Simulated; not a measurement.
## SiO2 (I-42d): converging the G0W0 gap

Aim: see how the G0W0 gap of SiO2 (I-42d) on LDA moves with empty bands and screening cutoff, and what each rung costs.

Method: G0W0 on LDA, plane waves, PAW; PAW set soft_1.

### Step 1. Set-up

Symmetry: I-42d, No. 122, tetragonal system. The conventional cell has a = 4.748 Å, b = 4.748 Å, c = 7.488 Å, α = 90.00°, β = 90.00°, γ = 90.00°. Nearest to Si lie 4 O at 1.62 Å. Nearest to O lie 2 Si at 1.62 Å. Farther neighbours and most contacts between anions are not listed.

Structure file:

```cif
data_structure
_symmetry_space_group_name_H-M 'I-42d'
_symmetry_Int_Tables_number 122
_cell_length_a 4.7481
_cell_length_b 4.7481
_cell_length_c 7.4880
_cell_angle_alpha 90.000
_cell_angle_beta 90.000
_cell_angle_gamma 90.000
_cell_volume 168.81
loop_
_atom_site_label
_atom_site_type_symbol
_atom_site_symmetry_multiplicity
_atom_site_Wyckoff_symbol
_atom_site_fract_x
_atom_site_fract_y
_atom_site_fract_z
_atom_site_occupancy
Si1 Si 4 a 0.00000 0.00000 0.00000 1
O1 O 8 d 0.25000 0.62338 0.37500 1
```

The cell and positions come from the Crystallography Open Database and are kept as given unless a step says otherwise.

### Step 2. 109 empty bands, screening to 69 eV

Now the one-shot GW correction: screening in the RPA, then the self-energy of the levels asked for. This step takes PAW set soft_1 files.

File input.yaml:

```yaml
crystal:
  lattice:
    - [-2.37405, 2.37405, 3.744]
    - [2.37405, -2.37405, 3.744]
    - [2.37405, 2.37405, -3.744]
  atoms:
    - { symbol: Si, position: [0.0, 0.0, 0.0] }
    - { symbol: Si, position: [0.75, 0.25, 0.5] }
    - { symbol: O, position: [0.99838, 0.625, 0.87338] }
    - { symbol: O, position: [0.375, 0.24838, 0.37338] }
    - { symbol: O, position: [0.75162, 0.125, 0.12662] }
    - { symbol: O, position: [0.875, 0.00162, 0.62662] }
kpoints:
  mp_grid: { grid: [6, 6, 6] }
hamiltonian:
  xc: lda
  pseudopotentials: { kind: paw, paw: { folder: soft_1 }, xc_functional: pbe }
scf:
  occupations: { method: fixed }
gw:
  n_empty_bands: 109
  ecut_chi: 69
  qp_bands: [v2, c2]
  qp_kpoints: band_edges
  screening: { model: contour_deformation }
```

Command:

```sh
$ dft run input.yaml --threads 3 --pin off --max-ram 92160MiB --backend cuda --events-out ev --progress --plain --runs-dir out --devices 1 --max-vram 13GiB
```

Numbers of over 12 decimals in the logs are rounded to 6 here.

The program printed:

```text
GPUs: using 1 of 1 available (devices: 1).
Engine: dft, x86_64-unknown-linux-gnu
Pseudopotentials: kind: paw
Pseudopotential: Si, paw, valence charge 4, recommended cutoff 420 eV (normal), soft_1/Si.paw
Pseudopotential: O, paw, valence charge 6, recommended cutoff 420 eV (normal), soft_1/O.paw
Functional definition: SPW92
  exchange = slater_x
  correlation = pw_c
device memory: the entry about to start is reckoned to put 0.9 GiB on a device that reports 59.8 GiB free (of which the cap on the GPU budget leaves the run 13.0 GiB)
GPU FFT provider: cuFFT
GPU libraries: cuBLAS 13.8.2, cuFFT 12.4.0, cuSOLVER 12.3.4
Crystal: 6 atoms, lattice volume = 84.406 Å³
Basis set: ecut = 420 eV, 1637 PW (Γ)
Bands: 22, of which v1, the nominal top of the filled ones, is band 16 counted from 1 (15 counted from 0)
Symmetry: 8 space group operations
Space group: I-42d (ITA 122), of the structure as read, at distance tolerance 4.4e-5 Å
k-points: 30 of 216 (time reversal used)
Non-local potential: Si, projectors of the file, l = 0: 2, l = 1: 2, l = 2: 1
Non-local potential: O, projectors of the file, l = 0: 2, l = 1: 2, l = 2: 1
PAW form: soft (Blöchl's): semilocal exchange-correlation on the pseudo side does not see the compensation charge
PAW frozen core: Si, regenerated for the run's functional, and the local potential with it (the file was generated under x = pbe(κ = 0.804, μ = 0.219515), c = pbe(β = 0.066725))
PAW frozen core: O, regenerated for the run's functional, and the local potential with it (the file was generated under x = pbe(κ = 0.804, μ = 0.219515), c = pbe(β = 0.066725))
PAW one-centre angular grid: Si, 110 points (default); XC on 64 Gauss nodes
PAW one-centre angular grid: O, 110 points (default); XC on 64 Gauss nodes
Initial density: superposition of atomic densities (chi_scale 0.1, normalization cell, long waves kept (reshape's long-wave potential 0.00 eV rms))
Initial wavefunctions: pseudopotential atomic-orbital guess
GPU buffer pool allocated for 46656 grid points (all kernels)
GPU transforms: local potential and band sums: pruned to the plane-wave sphere, on 36×36×36
Functional: x = slater, c = lda
SCF iter   1: F=—  HF=-3448.428092 eV  |F-HF|=—  |Δ(HF+E_count)|=         —  Δρ=1.17e-1  dr2=1.03e1  ethr=3.10e-3  ⟨swp⟩=5.0  Hψ=3327  notcnv=0  defer=99
preconditioner: auto → none  [insulator: Δε(μ)=7.286 eV  Ē_g=17.694 eV  n_scr=14 (ndim 8)  ℏωp=22.9 eV  f_vac=0.102  ε∞_Penn≈2.7]
SCF iter   2: F=—  HF=-3445.778693 eV  |F-HF|=—  |Δ(HF+E_count)|=    2.65e0  Δρ=6.32e-2  dr2=1.49e0  ethr=3.10e-3  ⟨swp⟩=3.9  Hψ=1917  notcnv=0  defer=86
SCF iter   3: F=—  HF=-3445.360618 eV  |F-HF|=—  |Δ(HF+E_count)|=   4.18e-1  Δρ=1.88e-2  dr2=1.34e-1  ethr=3.10e-3  ⟨swp⟩=2.1  Hψ=1349  notcnv=0  defer=76
SCF iter   4: F=—  HF=-3445.348511 eV  |F-HF|=—  |Δ(HF+E_count)|=   1.21e-2  Δρ=1.27e-3  dr2=5.84e-4  ethr=4.17e-4  ⟨swp⟩=2.6  Hψ=1041  notcnv=0  defer=119
SCF iter   5: F=—  HF=-3445.348788 eV  |F-HF|=—  |Δ(HF+E_count)|=   2.77e-4  Δρ=2.32e-4  dr2=1.28e-5  ethr=1.83e-6  ⟨swp⟩=2.2  Hψ=1078  notcnv=0  defer=119
SCF iter   6: F=—  HF=-3445.348800 eV  |F-HF|=—  |Δ(HF+E_count)|=   1.23e-5  Δρ=2.42e-5  dr2=2.98e-7  ethr=3.99e-8  ⟨swp⟩=2.7  Hψ=1185  notcnv=0  defer=82
SCF iter   7: F=-3445.348801 eV  HF=-3445.348801 eV  |F-HF|=3.97e-10  |Δ(HF+E_count)|=   8.09e-8  Δρ=1.78e-6  dr2=1.21e-9  ethr=3.13e-10  ⟨swp⟩=12.0  Hψ=3426  notcnv=0
SCF 1 converged in 7 iterations: F = -3445.348801 eV  dr2 = 1.21e-9
  greatest PAW one-centre occupation: 0.856 electrons in one spin orbital (limit 2), on the O atom at site 5 (counted from 0), in its partial waves of l = 0
device memory: the entry about to start is reckoned to put 1.0 GiB (of the 1.1 GiB reckoned in all, the device holds 0.1 GiB already) on a device that reports 56.1 GiB free (of which the cap on the GPU budget leaves the run 12.9 GiB)
NSCF: frozen V_eff on 30 k-points, pencils in batches of 32, up to order 88
the band table was solved once the SCF had ended and its energy, with any forces and stress, was formed, with the checks that follow a solve (3483 applications of the Hamiltonian). They found nothing against the state; the energy, forces and stress were not computed again (output.eigenvalues in the input reference)
device memory: the entry about to start is reckoned to put 4.0 GiB on a device that reports 56.8 GiB free (of which the cap on the GPU budget leaves the run 13.0 GiB)
NSCF: frozen V_eff on 30 k-points
G₀W₀ screening: q 1/30
[... further progress lines ...]
device memory: the entry about to start is reckoned to put 0.4 GiB on a device that reports 62.6 GiB free (of which the cap on the GPU budget leaves the run 13.0 GiB)
NSCF: frozen V_eff on 1 k-points
device memory: the entry about to start is reckoned to put 0.4 GiB on a device that reports 62.6 GiB free (of which the cap on the GPU budget leaves the run 13.0 GiB)
NSCF: frozen V_eff on 1 k-points
device memory: the entry about to start is reckoned to put 0.4 GiB on a device that reports 62.4 GiB free (of which the cap on the GPU budget leaves the run 13.0 GiB)
NSCF: frozen V_eff on 1 k-points
SCF converged after 7 iterations
Free energy (F): -3445.348801 eV
Harris-Foulkes:  -3445.348801 eV  (|F-HF|=3.97e-10)
Internal energy: -3445.348801 eV  (E = F + TS)
E sigma→0 (E₀):  -3445.348801 eV
Fermi energy:    0.804123 eV
--- Per-component energies (eV) ---
  E_band       = -181.126051
  E_kinetic    = 771.675226
  E_local      = -2183.365050  (includes V_loc(G=0)·N_el)
  E_nonlocal   = 263.900084
  E_hartree    = 807.170828
  E_xc         = -394.813820
  E_vxc        = -459.938404  (∫ρ·V_xc dr)
  E_paw        = -1581.775566  (= ΣΔE_a)
  E_vpaw       = -187.744137  (= ΣTr[D̂ρ^β])
  E_aug_tail   = 0.003432  (compensation charges beyond the density's cutoff)
  E_ewald      = -1128.700283
  E_core_change = 0.556347  (= ΣΔE_core)
  E_smearing   = -0.000000  (= −TS)
  E_closure    = -0.000000  (closes the sum)
  Σ components = -3445.348801   (vs F -3445.348801, Δ=0.00e0)
--- Band table (eV; the first three rows and the last of 30) ---
  k-point 0: bands = [... 12 lower, -0.5178, -0.2292, 0.8041, 0.8041, 6.6258, 9.2615, 11.8999, 11.8999, ... 2 higher]
  k-point 1: bands = [... 12 lower, -0.5315, -0.0641, 0.7542, 0.7589, 7.2631, 9.6885, 11.0781, 11.6682, ... 2 higher]
  k-point 2: bands = [... 12 lower, -0.3270, 0.1475, 0.6402, 0.6551, 8.6935, 10.5691, 10.5779, 10.9647, ... 2 higher]
  k-point 29: bands = [... 12 lower, -0.6973, -0.6973, 0.7012, 0.7012, 9.5984, 9.5984, 10.2797, 10.2797, ... 2 higher]
--- G₀W₀: contour deformation, 5 samples at zero and on the imaginary axis and 3 off it, 216 q-points, 109 empty bands' worth ---
  eigenvalues of the whole cell's RPA ε∞ on this k-mesh (on a slab, of 1 + 4πα/V) = 2.2634, 2.2634, 2.3246; static W/v taken at q = 0 is 0.437947
  bands read: the sum over 125 bands ends inside a degenerate multiplet in 8 slots, whose members it reads at an even weight; the widest, k=0: bands 125 to 126 (counted from 1) at 1/2 each
  gw.qp_kpoints: band_edges: 30 of 30 stored k-points solved, in 1 pass; an edge of the gap read off the rows below is read off those points alone
    ik  band        ε_KS         Σx   Σc(E_QP)       V_xc       Z   E_QP_lin       E_QP  E_QP is
     0    15      0.8041   -26.3173     4.4115   -20.5052  0.8087    -0.6136    -0.5965  root
     0    16      0.8041   -26.3173     4.4115   -20.5052  0.8087    -0.6136    -0.5965  root
     0    17      6.6258    -7.1692    -3.2582   -11.9672  0.8717     8.1785     8.1656  root
     0    18      9.2615    -5.6007    -3.6537   -11.2359  0.8645    11.2680    11.2431  root
     1    15      0.7542   -26.3298     4.4143   -20.5180  0.8086    -0.6603    -0.6433  root
     1    16      0.7589   -26.3117     4.4202   -20.4861  0.8085    -0.6638    -0.6465  root
     1    17      7.2631    -7.6636    -3.2457   -12.5578  0.8675     8.9270     8.9116  root
     1    18      9.6885    -5.8470    -3.7183   -11.6163  0.8616    11.7673    11.7395  root
     2    15      0.6402   -26.3494     4.4388   -20.5002  0.8080    -0.7878    -0.7702  root
     2    16      0.6551   -26.4632     4.4254   -20.6544  0.8083    -0.7449    -0.7282  root
     2    17      8.6935    -8.2181    -3.3444   -13.4473  0.8593    10.6010    10.5782  root
     2    18     10.5691    -7.8559    -3.9643   -14.1201  0.8557    12.9068    12.8690  root
     3    15      0.5736   -26.5526     4.4342   -20.7383  0.8082    -0.8232    -0.8065  root
     3    16      0.5736   -26.5526     4.4342   -20.7383  0.8082    -0.8232    -0.8065  root
     3    17     10.0505    -7.6438    -3.5262   -13.2097  0.8554    12.1199    12.0903  root
     3    18     10.0505    -7.6438    -3.5262   -13.2097  0.8554    12.1199    12.0903  root
     4    15      0.7596   -26.2535     4.4096   -20.4367  0.8086    -0.6648    -0.6475  root
     4    16      0.7682   -26.3451     4.4184   -20.5275  0.8085    -0.6481    -0.6310  root
     4    17      7.0811    -7.4954    -3.2467   -12.3557  0.8688     8.7094     8.6948  root
     4    18      9.5374    -5.8064    -3.6742   -11.5006  0.8625    11.5841    11.5575  root
     5    15      0.6422   -26.3766     4.4268   -20.5506  0.8080    -0.7741    -0.7569  root
     5    16      0.6997   -26.2313     4.4182   -20.4012  0.8085    -0.7298    -0.7122  root
     5    17      8.1155    -8.0037    -3.3124   -13.1079  0.8627     9.9268     9.9072  root
     5    18     10.2247    -6.0873    -3.7449   -11.9332  0.8588    12.3564    12.3257  root
[...]
28    15      0.6137   -26.3240     4.4320   -20.4943  0.8079    -0.8013    -0.7840  root
    28    16      0.6137   -26.3240     4.4320   -20.4943  0.8079    -0.8013    -0.7840  root
    28    17      9.8817    -7.8143    -3.5557   -13.4355  0.8550    11.9773    11.9471  root
    28    18      9.8817    -7.8143    -3.5557   -13.4355  0.8550    11.9773    11.9471  root
    29    15      0.7012   -26.4322     4.4273   -20.6274  0.8082    -0.6930    -0.6764  root
    29    16      0.7012   -26.4322     4.4273   -20.6274  0.8082    -0.6930    -0.6764  root
    29    17      9.5984    -7.4282    -3.3708   -12.7363  0.8581    11.5612    11.5356  root
    29    18      9.5984    -7.4282    -3.3708   -12.7363  0.8581    11.5612    11.5356  root
```

Elapsed: 29 s, on 1 × NVIDIA H100 80GB HBM3 (shared by 6 runs) with 3 threads of AMD EPYC 7R13 (Zen 3), shared host; peak memory 1.2 GiB; 47 s of CPU time.

Reading the cycles: dr2 is the Hartree energy of the density residual (eV), the measure of convergence; HF is the Harris–Foulkes estimate of the energy, which meets the free energy F at convergence.

Numbers from this step:

| Quantity | Value |
| --- | --- |
| bands summed | 125 |
| RPA ε∞ on this mesh (eigenvalues) | 2.263, 2.263, 2.325 |
| plane waves in the screening matrix | 113 |
| q-points in the mesh | 216 |
| G0W0 gap on the mesh | 8.762 eV |
| k of the valence top | 0, 0, 0 |
| k of the conduction bottom | 0, 0, 0 |
| starting gap on the mesh | 5.822 eV |
| Z at the valence top | 0.8087 |
| Z at the conduction bottom | 0.8717 |
| least direct G0W0 gap on the computed points | 8.762 eV |

The gap on the mesh goes from 5.82 eV to 8.76 eV, a correction of +2.94 eV. Between the two edge states, bare exchange in place of the xc potential would open the gap by 10.61 eV, and correlation takes back 7.67 eV.

### Step 3. 310 empty bands, screening to 138 eV

Bands and screening cutoff are moved together, since each hides the error of the other.

input.yaml, as its differences from that of step 2:

```diff
@@ -20,4 +20,4 @@
 gw:
-  n_empty_bands: 109
-  ecut_chi: 69
+  n_empty_bands: 310
+  ecut_chi: 138
   qp_bands: [v2, c2]
```

The program printed:

```text
GPUs: using 1 of 1 available (devices: 1).
[...]
GPU FFT provider: cuFFT
GPU libraries: cuBLAS 13.8.2, cuFFT 12.4.0, cuSOLVER 12.3.4
Crystal: 6 atoms, lattice volume = 84.406 Å³
Basis set: ecut = 420 eV, 1637 PW (Γ)
Bands: 22, of which v1, the nominal top of the filled ones, is band 16 counted from 1 (15 counted from 0)
Symmetry: 8 space group operations
[...]
k-points: 30 of 216 (time reversal used)
[...]
GPU buffer pool allocated for 46656 grid points (all kernels)
[...]
SCF iter   1: F=—  HF=-3448.428092 eV  |F-HF|=—  |Δ(HF+E_count)|=         —  Δρ=1.17e-1  dr2=1.03e1  ethr=3.10e-3  ⟨swp⟩=5.0  Hψ=3327  notcnv=0  defer=99
[...]
SCF iter   7: F=-3445.348801 eV  HF=-3445.348801 eV  |F-HF|=3.97e-10  |Δ(HF+E_count)|=   8.09e-8  Δρ=1.78e-6  dr2=1.21e-9  ethr=3.13e-10  ⟨swp⟩=12.0  Hψ=3426  notcnv=0
SCF 1 converged in 7 iterations: F = -3445.348801 eV  dr2 = 1.21e-9
[...]
NSCF: frozen V_eff on 30 k-points, pencils in batches of 32, up to order 88
[...]
NSCF: frozen V_eff on 30 k-points
G₀W₀ screening: q 1/30
[... further progress lines ...]
[...]
SCF converged after 7 iterations
Free energy (F): -3445.348801 eV
[...]
Internal energy: -3445.348801 eV  (E = F + TS)
E sigma→0 (E₀):  -3445.348801 eV
Fermi energy:    0.804123 eV
[...]
--- Band table (eV; the first three rows and the last of 30) ---
  k-point 0: bands = [... 12 lower, -0.5178, -0.2292, 0.8041, 0.8041, 6.6258, 9.2615, 11.8999, 11.8999, ... 2 higher]
  k-point 1: bands = [... 12 lower, -0.5315, -0.0641, 0.7542, 0.7589, 7.2631, 9.6885, 11.0781, 11.6682, ... 2 higher]
  k-point 2: bands = [... 12 lower, -0.3270, 0.1475, 0.6402, 0.6551, 8.6935, 10.5691, 10.5779, 10.9647, ... 2 higher]
  k-point 29: bands = [... 12 lower, -0.6973, -0.6973, 0.7012, 0.7012, 9.5984, 9.5984, 10.2797, 10.2797, ... 2 higher]
[...]
0    15      0.8041   -26.3173     4.1104   -20.5052  0.8020    -0.9229    -0.8975  root
     0    16      0.8041   -26.3173     4.1104   -20.5052  0.8020    -0.9229    -0.8975  root
     0    17      6.6258    -7.1692    -3.3101   -11.9672  0.8680     8.1252     8.1136  root
     0    18      9.2615    -5.6007    -3.8479   -11.2359  0.8627    11.0686    11.0488  root
     1    15      0.7542   -26.3298     4.1117   -20.5180  0.8019    -0.9712    -0.9458  root
     1    16      0.7589   -26.3117     4.1198   -20.4861  0.8018    -0.9724    -0.9468  root
     1    17      7.2631    -7.6636    -3.3311   -12.5578  0.8636     8.8395     8.8263  root
     1    18      9.6885    -5.8470    -3.9254   -11.6163  0.8596    11.5543    11.5324  root
[...]
29    15      0.7012   -26.4322     4.1156   -20.6274  0.8016    -1.0131    -0.9880  root
    29    16      0.7012   -26.4322     4.1156   -20.6274  0.8016    -1.0131    -0.9880  root
    29    17      9.5984    -7.4282    -3.5431   -12.7363  0.8547    11.3837    11.3633  root
    29    18      9.5984    -7.4282    -3.5431   -12.7363  0.8547    11.3837    11.3633  root
```

Wall time 90 s (1 × NVIDIA H100 80GB HBM3 (shared by 6 runs) with 3 threads); peak memory 1.9 GiB.

This step gave:

```yaml
bands_summed: 326
rpa_eps_infinity_on_this_mesh_eigenvalues: 2.244, 2.244, 2.303
plane_waves_in_the_screening_matrix: 315
q_points_in_the_mesh: 216
g0w0_gap_on_the_mesh: 9.011 eV
k_of_the_valence_top: 0, 0, 0
k_of_the_conduction_bottom: 0, 0, 0
starting_gap_on_the_mesh: 5.822 eV
z_at_the_valence_top: 0.8020
z_at_the_conduction_bottom: 0.8680
least_direct_g0w0_gap_on_the_computed_points: 9.011 eV
```

Against the run with 6×6×6 mesh, 109 empty bands, screening to 69 eV, PAW set soft_1 files, the gap moves by +0.25 eV.

### Step 4. 668 empty bands, screening to 230 eV

input.yaml, as its differences from that of step 3:

```diff
@@ -20,4 +20,4 @@
 gw:
-  n_empty_bands: 310
-  ecut_chi: 138
+  n_empty_bands: 668
+  ecut_chi: 230.0
   qp_bands: [v2, c2]
```

The program printed:

```text
GPUs: using 1 of 1 available (devices: 1).
[...]
GPU FFT provider: cuFFT
GPU libraries: cuBLAS 13.8.2, cuFFT 12.4.0, cuSOLVER 12.3.4
Crystal: 6 atoms, lattice volume = 84.406 Å³
Basis set: ecut = 420 eV, 1637 PW (Γ)
Bands: 22, of which v1, the nominal top of the filled ones, is band 16 counted from 1 (15 counted from 0)
Symmetry: 8 space group operations
[...]
k-points: 30 of 216 (time reversal used)
[...]
1    18      9.6885    -5.8470    -3.9952   -11.6163  0.8595    11.4826    11.4626  root
[...]
29    15      0.7012   -26.4322     3.8967   -20.6274  0.7985    -1.2397    -1.2069  root
    29    16      0.7012   -26.4322     3.8967   -20.6274  0.7985    -1.2397    -1.2069  root
    29    17      9.5984    -7.4282    -3.6466   -12.7363  0.8536    11.2776    11.2599  root
    29    18      9.5984    -7.4282    -3.6466   -12.7363  0.8536    11.2776    11.2599  root
[key lines of the parts left out:]
SCF converged after 7 iterations
Free energy (F): -3445.348801 eV
Fermi energy:    0.804123 eV
```

Run time: 5.3 min. Hardware: 1 × NVIDIA H100 80GB HBM3 (shared by 6 runs) with 3 threads; peak memory 4.3 GiB.

This step gave:

```
bands summed                                 : 684
RPA ε∞ on this mesh (eigenvalues)            : 2.239, 2.239, 2.296
plane waves in the screening matrix          : 657
G0W0 gap on the mesh                         : 9.151 eV
k of the valence top                         : 0, 0, 0
k of the conduction bottom                   : 0, 0, 0
starting gap on the mesh                     : 5.822 eV
least direct G0W0 gap on the computed points : 9.151 eV
```

Against the run with 6×6×6 mesh, 310 empty bands, screening to 138 eV, PAW set soft_1 files, the gap moves by +0.14 eV.

(Continued in part 2 of 2.)

[Paths, hosts, dates, memory and timing lines, banners, echoed tables and standing remarks are left out of the program output.]

[Logs are printed without paths, hosts, clocks, repeated set-up lines and the standing remarks that a program may print on its own settings, such as how far it seeks lower states.]

[Runs of the session that timed out or met a known fault of the program may be left out.]

[Cells called generated may have been cut or substituted from an entry of the Crystallography Open Database or the Materials Project.]

[Hosts, paths, dates, database ids (printed as entryN), source tags and the programs' standing remarks are cut or masked in the printed files.]
